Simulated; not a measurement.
# Simulated XPS, UPS and emission spectra of NiSb, part 2 of 5

Aim: the valence spectrum of NiSb from He I to hard X-rays, and which orbitals make each feature.

DFT, PBE, plane-wave PAW, default files, scalar-relativistic (the session's first sound run).

So far: Starting point; Self-consistent run, DOS and bands.

The database entry behind the starting cell differs from later determinations by our own check (c about 0.3 % short), so it need not match the best structure at ambient conditions.

### Step 2. Self-consistent run, DOS and bands (continued)

Shapes are the site's partial DOS without matrix elements, which overweights lines from ligand s bands. The intensity, Ni L-alpha by emission energy less the core level's binding energy, zero at the Fermi level; read off at these points:

```
emission energy less the core level's binding energy (eV)  intensity, Ni L-alpha (% of the unpolarised maximum)
                                                      -30                                                0.0606
                                                      -29                                                0.0689
                                                      -28                                                0.0614
                                                      -27                                                0.0576
                                                      -26                                                0.0585
                                                      -25                                                0.0619
                                                      -24                                                0.0668
                                                      -23                                                0.0729
                                                      -22                                                0.0803
                                                      -21                                                0.0891
                                                      -20                                                0.0998
                                                      -19                                                 0.113
                                                      -18                                                 0.128
                                                      -17                                                 0.148
                                                      -16                                                 0.172
                                                      -15                                                 0.205
                                                      -14                                                 0.249
                                                      -13                                                 0.317
                                                      -12                                                 0.441
                                                      -11                                                 0.709
                                                      -10                                                  1.29
                                                       -9                                                  1.47
                                                       -8                                                  1.30
                                                       -7                                                  1.99
                                                       -6                                                  4.58
                                                       -5                                                  9.27
                                                       -4                                                  24.2
                                                       -3                                                  58.3
                                                       -2                                                  99.2
                                                       -1                                                  50.3
                                                        0                                                  15.7
                                                        1                                                  3.62
```

Window up to 9.6 eV. Shell moments, by row:

```
element  shell  occupied states an atom  centre of occupied part (eV)  rms width of occupied part (eV)  centre up to the window's top (eV)  rms width up to the window's top (eV)
     Sb     5s                    1.718                        -9.104                            2.798                              -7.543                                  4.866
     Sb     5p                    3.375                        -4.058                            2.431                              -1.044                                  4.256
     Sb     4d                    9.997                        -29.21                           0.7531                              -29.21                                 0.9189
     Ni     4s                   0.6657                        -7.055                            4.131                              0.4172                                  6.664
     Ni    4p*                   0.2521                        -2.751                            2.113                               6.535                                  2.993
     Ni     3d                    8.985                        -2.308                            1.369                              -1.893                                  1.923
```

Shapes are the site's partial DOS without matrix elements, which overweights lines from ligand s bands. Emission peaks, by row:

```
      line  energy (eV)  height (%)
Ni L-alpha        -1.95         100
```

The spectra weight each projected shell by its atomic cross section (Dirac–Hartree–Slater) and angular factor, for linear light with the analyser at 54.7° from the polarisation. Broadening, on top of any smearing of the DOS itself: a Gaussian of 0.1 eV and a Lorentzian of 0.05 eV plus 0.08 times the binding energy (full widths), Fermi edge at 77 K. Curves are cut 10 eV under the photon energy, above any shell that the free atom's threshold puts out of reach, or at the lower edge of the window: 11.2 eV at 21.2 eV, 28.2 eV at 40.8 eV, 30.8 eV at 100 eV, 30.8 eV at 1486.7 eV and 30.8 eV at 5414.7 eV. A star in tables and legends marks shells that hold the states left over by the projection (0.9 % of the filled ones), a stand-in for orbitals that the files don't project on. Dipole terms alone, which is rough above 3 keV; no background, satellites or final-state effects.

Share of each shell in the spectrum's area (%), by photon energy:

```
shell  21.2 eV  40.8 eV  100 eV  1486.7 eV  5414.7 eV
Sb 5s      0.3      0.9     0.6        2.5       10.3
Sb 5p     38.9      3.8     0.5        3.4        9.6
Sb 4d      0.0      0.0    27.2       81.3       74.7
Ni 3d     60.3     94.9    71.4       12.3        3.8
```

Cross sections used, in Mb an electron:

```
shell  21.2 eV  40.8 eV  100 eV  1486.7 eV  5414.7 eV
Sb 5s    0.016    0.051   0.037     7.3e-4     6.4e-5
Sb 5p     0.97     0.11   0.016     5.0e-4     3.0e-5
Sb 4d        -        -    0.29     0.0043     8.5e-5
Ni 3d     0.56      1.1    0.81     6.8e-4     4.5e-6
```

At this lattice the functional leaves a pressure of 3.8 GPa, which widens the bands against the functional's own equilibrium. The starting moments died away, so the state found is non-magnetic. At the Fermi level the DOS is 1.93 states/eV a cell, and on the broadened curves Ni 3d holds 50 % of the total there.

### Step 3. With spin–orbit coupling

This step: DFT, PBE, plane-wave PAW, default files, with spin-orbit coupling.

Spin–orbit coupling splits and shifts levels of heavy atoms, so the bands are solved again with spinors.

input.yaml reads:

```yaml
crystal:
  lattice:
    - [3.928, 0.0, 0.0]
    - [-1.964, 3.4017477861, 0.0]
    - [0.0, 0.0, 5.12]
  atoms:
    - { symbol: Sb, position: [0.6666666667, 0.3333333333, 0.75] }
    - { symbol: Sb, position: [0.3333333333, 0.6666666667, 0.25] }
    - { symbol: Ni, position: [0.0, 0.0, 0.5], spin: 1.0, spin_axis: [0, 0, 1] }
    - { symbol: Ni, position: [0.0, 0.0, 0.0], spin: 1.0, spin_axis: [0, 0, 1] }
magnetization:
  noncollinear: true
  spin_orbit: true
kpoints:
  mp_grid: { grid: [12, 12, 8] }
  band_path:
    path:
      - [[0.0, 0.0, 0.0], [0.5, 0.0, 0.0], [0.333333, 0.333333, 0.0], [0.0, 0.0, 0.0], [0.0, 0.0, 0.5], [0.5, 0.0, 0.5], [0.333333, 0.333333, 0.5], [0.0, 0.0, 0.5]]
      - [[0.5, 0.0, 0.5], [0.5, 0.0, 0.0]]
      - [[0.333333, 0.333333, 0.5], [0.333333, 0.333333, 0.0]]
    npoints: 10
scf:
  occupations: { method: fermi_dirac, width: 0.05 }
  n_extra_bands: 24
hamiltonian:
  xc: pbe
  pseudopotentials: { kind: paw_fr }
output:
  forces: true
  stress: true
  dos:
    projected: true
    de: 0.05
    e_range: [-36, 12]
    nscf_kmesh: { grid: [18, 18, 12] }
    method: { smearing: { sigma: 0.08, scheme: gaussian } }
  fatbands: true
```

Started as:

```sh
$ dft run input.yaml --threads 2 --pin off --max-ram 4096MiB --backend cpu --events-out ev --progress --plain --runs-dir out
```

Numbers of over 12 decimals in the logs are rounded to 6 here.

The program printed:

```text
Warning: output.stress: scf.convergence.dr2_threshold = 1e-7 eV (the SCF's general default) is looser than the 4e-10 eV advised for a printed stress (1e-10 eV for each atom of the cell: 4). What an SCF threshold leaves in a stress goes as its square root, and in the free energy as the threshold itself, and one threshold admits the most on a small cell: [figures from the program's tests cut] Set scf.convergence.dr2_threshold to 4e-10 eV or tighter. The threshold is an SCF's pass mark: one that does not reach it within its budget of iterations ends unconverged, or closes short of it on a stop that the run arms, and scf.convergence.dr2_threshold's page says what that costs each kind of run
[...]
Crystal: 4 atoms, lattice volume = 68.414 Å³
Basis set: ecut = 420 eV, 1385 PW (Γ), exchange–correlation on 54×54×72 points (8 copies of the dense FFT grid, shifted against one another)
Bands: 90, of which v1, the nominal top of the filled ones, is band 66 counted from 1 (65 counted from 0)
Symmetry: 12 space group operations + 12 with time reversal
[...]
k-points: 95 of 1152 (time reversal used)
Projection manifold: j_resolved (fully-relativistic pseudo-atomic orbitals)
[...]
Starting moments: Σ|m| = 2 μB on 2 of 4 sites
[...]
SCF iter   1: F=—  HF=-24657.547164 eV  |F-HF|=—  |Δ(HF+E_count)|=         —  Δρ=1.76e-1  dr2=2.00e1  dr2_m=2.60e0  ethr=3.10e-3  |M|=2.22e-1 ∫|m|=3.56e-1 μB  |m|>n=0.0e0 m-floor=0.0e0 τ_xc=6.4e-16 mc-row=0.0e0  β_m=0.30  ⟨swp⟩=6.8  Hψ=40652  notcnv=0  defer=843
[...]
spin=Noncollinear: Kerker preconditioning applied to the charge; magnetization (m_x, m_y, m_z) channels mix plain (no charge-response kernel on spin).
SCF iter   2: F=—  HF=-24655.546464 eV  |F-HF|=—  |Δ(HF+E_count)|=    2.00e0  Δρ=7.80e-2  dr2=1.36e0  dr2_m=9.55e-1  ethr=3.10e-3  |M|=3.41e-1 ∫|m|=5.06e-1 μB  |m|>n=0.0e0 m-floor=0.0e0 τ_xc=1.8e-5 mc-row=0.0e0  β_m=0.30  ⟨swp⟩=3.0  Hψ=17213  notcnv=0  defer=1529
[...]
SCF iter   6: F=—  HF=-24654.847812 eV  |F-HF|=—  |Δ(HF+E_count)|=   2.42e-2  Δρ=2.95e-2  dr2=1.24e-1  dr2_m=1.36e-1  ethr=9.50e-5  |M|=1.98e-1 ∫|m|=3.04e-1 μB  |m|>n=0.0e0 m-floor=0.0e0 τ_xc=4.2e-5 mc-row=0.0e0  β_m=0.30  ⟨swp⟩=2.3  Hψ=11085  notcnv=0  defer=1468
[...]
spin-set hold released at iteration 6 (site moments contracting): the magnetisation degrees of freedom join the quasi-Newton model from the next iteration; the mixer history was flushed
SCF iter   7: F=—  HF=-24654.845697 eV  |F-HF|=—  |Δ(HF+E_count)|=   2.12e-3  Δρ=2.65e-2  dr2=1.44e-2  dr2_m=1.10e-1  ethr=9.50e-5  |M|=1.39e-1 ∫|m|=2.39e-1 μB  |m|>n=0.0e0 m-floor=0.0e0 τ_xc=3.6e-5 mc-row=0.0e0  β_m=0.53  ⟨swp⟩=2.0  Hψ=10005  notcnv=0  defer=1468
[...]
SCF iter  16: F=-24654.865097 eV  HF=-24654.865097 eV  |F-HF|=1.82e-11  |Δ(HF+E_count)|=  5.82e-10  Δρ=2.83e-7  dr2=4.66e-11  dr2_m=5.40e-12  ethr=1.86e-12  |M|=8.32e-8 ∫|m|=2.12e-6 μB  |m|>n=0.0e0 m-floor=0.0e0 τ_xc=2.3e-14 mc-row=0.0e0  ⟨swp⟩=2.2  Hψ=15215  notcnv=0
[...]
SCF 1 converged in 16 iterations: F = -24654.865097 eV  dr2 = 4.66e-11
[...]
NSCF: frozen V_eff on 93 k-points
[...]
SCF converged after 16 iterations
Magnetization: |M| = 0.0000 μB,  M = (-0.0000, -0.0000, -0.0000) μB
Absolute magnetization: 0.0000 μB (∫|m|, with the PAW one-centre terms)
  site 0: m = (-0.0000, -0.0000, -0.0000) μB, |m| = 0.0000 μB  (R = 1.07 Å)
  site 1: m = (+0.0000, +0.0000, -0.0000) μB, |m| = 0.0000 μB  (R = 1.07 Å)
  site 2: m = (+0.0000, -0.0000, +0.0000) μB, |m| = 0.0000 μB  (R = 1.06 Å)
  site 3: m = (-0.0000, +0.0000, +0.0000) μB, |m| = 0.0000 μB  (R = 1.06 Å)
Free energy (F): -24654.865097 eV
[...]
Internal energy: -24654.850229 eV  (E = F + TS)
E sigma→0 (E₀):  -24654.857663 eV
Entropy (-TS):   -0.014868 eV (-3.717 meV/atom)
Fermi energy:    15.327061 eV
[...]
--- Stress (GPa, compression-positive) ---
        4.058230       0.000000       0.000000
       -0.000000       4.058230       0.000000
        0.000000       0.000000       3.394141
  P = ⅓ Tr σ = 3.8369 GPa (38.369 kbar)
--- Band table (eV; the first three rows and the last of 95) ---
  k-point 0: bands = [... 62 lower, 15.5910, 15.5910, 16.1153, 16.1153, 17.6764, 17.6764, 17.9441, 17.9441, ... 20 higher]
  k-point 1: bands = [... 62 lower, 15.7864, 15.7864, 16.2927, 16.2927, 17.6638, 17.6638, 17.9419, 17.9419, ... 20 higher]
  k-point 2: bands = [... 62 lower, 16.2097, 16.2097, 16.7113, 16.7113, 17.6122, 17.6122, 17.8930, 17.8930, ... 20 higher]
  k-point 94: bands = [... 62 lower, 13.9306, 13.9306, 14.0044, 14.0044, 14.0667, 14.0667, 19.4571, 19.4571, ... 20 higher]
```

Wall time 9.8 min (2 threads of Arm Neoverse V1, shared host); peak memory 1.5 GiB.

Numbers from this step:

```yaml
free_energy: -24654.8651 eV
energy_at_zero_smearing: -24654.8577 eV
smearing_term_ts: 0.01487 eV
fermi_energy: 15.33 eV
symmetry_operations: 12
pressure: 3.837 GPa
share_of_occupied_states_in_no_projected_shell: 0.0094 of the occupied states in the window
dos_at_the_fermi_level: 1.961 states/eV/cell
```

The electronic bands at the labelled points (eV, zero at the Fermi level; # counts the bands kept):

```
    point    #25    #26    #27    #28    #29    #30    #31    #32
        Γ  -0.02  -0.02   0.28   0.28   0.80   0.80   2.36   2.36
  halfway  -1.30  -1.30  -0.99  -0.99  -0.33  -0.33   0.85   0.85
        M  -1.59  -1.59  -1.40  -1.40  -1.30  -1.30  -0.34  -0.34
  halfway  -1.50  -1.50  -1.39  -1.39  -1.31  -1.31   0.13   0.13
        K  -1.40  -1.40  -1.31  -1.31  -0.65  -0.65  -0.56  -0.56
  halfway  -1.34  -1.34  -1.22  -1.22  -0.40  -0.40   1.73   1.73
        Γ  -0.02  -0.02   0.28   0.28   0.80   0.80   2.36   2.36
  halfway  -0.27  -0.27   0.90   0.90   1.40   1.40   2.30   2.30
        A   0.23   0.23   0.23   0.23   1.91   1.91   1.91   1.91
  halfway  -0.70  -0.70  -0.70  -0.70   0.89   0.89   0.89   0.89
        L  -1.77  -1.77  -1.77  -1.77   0.19   0.19   0.19   0.19
  halfway  -1.66  -1.66  -1.62  -1.62  -0.79  -0.79  -0.79  -0.79
        H  -1.41  -1.41  -1.38  -1.38  -1.31  -1.31  -1.25  -1.25
  halfway  -0.77  -0.77  -0.74  -0.74  -0.36  -0.36  -0.34  -0.34
        A   0.23   0.23   0.23   0.23   1.91   1.91   1.91   1.91
jump to L  -1.77  -1.77  -1.77  -1.77   0.19   0.19   0.19   0.19
  halfway  -1.63  -1.63  -1.50  -1.50  -0.97  -0.97   0.38   0.38
        M  -1.59  -1.59  -1.40  -1.40  -1.30  -1.30  -0.34  -0.34
jump to H  -1.41  -1.41  -1.38  -1.38  -1.31  -1.31  -1.25  -1.25
  halfway  -1.43  -1.43  -1.37  -1.37  -1.10  -1.10  -1.01  -1.01
        K  -1.40  -1.40  -1.31  -1.31  -0.65  -0.65  -0.56  -0.56
```

Of the projections kept (Sb s, Sb p, Ni s, Ni d, not projected), the largest for each band there; the rest of the weight can lie on other orbitals:

```
point        #25        #26        #27        #28        #29        #30        #31        #32
    Γ  Ni d 0.87  Ni d 0.87  Sb p 0.86  Sb p 0.86  Sb p 0.82  Sb p 0.82  Sb p 0.64  Sb p 0.64
    M  Ni d 0.89  Ni d 0.89  Ni d 0.99  Ni d 0.99  Ni d 1.00  Ni d 1.00  Ni d 0.71  Ni d 0.71
    K  Ni d 1.00  Ni d 1.00  Ni d 0.99  Ni d 0.99  Ni d 0.49  Ni d 0.49  Ni d 0.52  Ni d 0.52
    Γ  Ni d 0.87  Ni d 0.87  Sb p 0.86  Sb p 0.86  Sb p 0.82  Sb p 0.82  Sb p 0.64  Sb p 0.64
    A  Sb p 0.48  Sb p 0.48  Sb p 0.48  Sb p 0.48  Sb p 0.69  Sb p 0.69  Sb p 0.69  Sb p 0.69
    L  Ni d 0.93  Ni d 0.93  Ni d 0.93  Ni d 0.93  Sb p 0.55  Sb p 0.55  Sb p 0.55  Sb p 0.55
```

The DOS has structure finer than the step of the table below, so its rows give means over 2 eV, whole bins alone (the curve runs from -31.7 to 9.62 eV). Peaks (eV: height): total -30.0: 41.7, -28.7: 67.1, -2.0: 13.1; Ni 3d -2.8: 6.74, -2.0: 12.4, -1.4: 8.37; Sb 5p -5.5: 1.37, -3.5: 1.93, -2.7: 2.00, 2.7: 1.22; Sb 5s -9.6: 2.08, -8.7: 0.638; Ni 4s -6.1: 0.301, 4.1: 0.500, 4.7: 0.699, 5.2: 0.859.

* holds the states left over by the projection beside any projected weight of its own. Table of DOS by E, zero at the Fermi level; means over each step; values in states/eV/cell:

```
E (eV)    total    Ni 3d    Sb 5p   Sb 5s    Ni 4s   Ni 4p*    Sb 4d
   -30     4.00  0.00147   9.2e-4  1.3e-4  0.00179   4.3e-5     4.00
   -28     6.00  0.00246  0.00145  2.3e-4  0.00290   6.7e-5     5.99
   -26        0        0        0       0        0        0        0
   -24        0        0        0       0        0        0        0
   -22        0        0        0       0        0        0        0
   -20        0        0        0       0        0        0        0
   -18        0        0        0       0        0        0        0
   -16        0        0        0       0        0        0        0
   -14  0.00188        0   2.1e-5  9.6e-4   8.9e-4        0        0
   -12    0.505  0.00279   0.0621   0.294    0.144  0.00136   1.2e-4
   -10     1.35   0.0686    0.141    1.02    0.111  0.00874   6.8e-4
    -8    0.146   0.0115  0.00560   0.124  0.00283  0.00193        0
    -6     1.23    0.165    0.802  0.0843    0.167   0.0116   9.8e-4
    -4     3.08     1.54     1.28  0.0825    0.131   0.0471  0.00245
    -2     7.45     6.42    0.741  0.0550   0.0835    0.146  0.00387
     0     2.14     1.14    0.740   0.145   0.0437   0.0733   8.9e-4
     2     1.62    0.373    0.954  0.0844   0.0896    0.113   6.7e-4
     4     1.47    0.126    0.565  0.0287    0.353    0.393   7.2e-4
     6     1.88   0.0504    0.327  0.0407    0.419     1.04   5.7e-4
     8     2.19   0.0309    0.150  0.0173    0.128     1.86   1.8e-4
```

Maxima picked by a test of local sharpness, so broad peaks and shoulders can be missing; peaks within 0.45 eV of a curve's cut are left out. Valence peaks, by row:

```
photon energy (eV)  binding energy (eV)  height (% of the maximum within 13 eV)  main shell  its share (%)
              21.2                  5.4                                   49.35       Sb 5p          93.57
              21.2                 2.85                                     100       Sb 5p          64.98
               100                28.85                                   45.19       Sb 4d          99.88
               100                 1.95                                     100       Ni 3d          99.69
              1487                28.85                                   522.3       Sb 4d          99.98
              1487                  9.7                                   25.55       Sb 5s          79.22
              1487                 1.95                                     100       Ni 3d          90.58
              5950                28.85                                   378.7       Sb 4d          99.92
              5950                  9.7                                     100       Sb 5s           90.8
              5950                  5.5                                   55.01       Sb 5p          65.03
              5950                 2.95                                   73.13       Sb 5p          70.37
```

Spectra as before, but with a recipe of its own (widths, and in some runs the light), which changes peak heights and what is resolved: Gaussian 0.6 eV, Lorentzian 0.2 eV plus 0.05 times the binding energy, linear light, analyser at 0°, Fermi edge at 300 K; some photon energies differ too.

Side by side:

```
                               quantity  this run  base run  difference
DOS at the Fermi level (states/eV/cell)    1.9606    1.9261      0.0345
```

The starting moments have collapsed: the run ends non-magnetic.

(Part 2 of 5 ends here.)

[Logs are printed without paths, hosts, clocks, repeated set-up lines and the standing remarks that a program may print on its own settings, such as how far it seeks lower states.]

[Hosts, paths, dates, database ids (printed as entryN), source tags and the programs' standing remarks are cut or masked in the printed files.]

[Maps of the electrostatic potential energy from the program leave out the sawtooth potential of an applied field or a dipole correction, so their vacuum need not be flat; work functions include it.]

[Peak lists hold at most the 14 tallest peaks of each spectrum; further lines can be left out.]
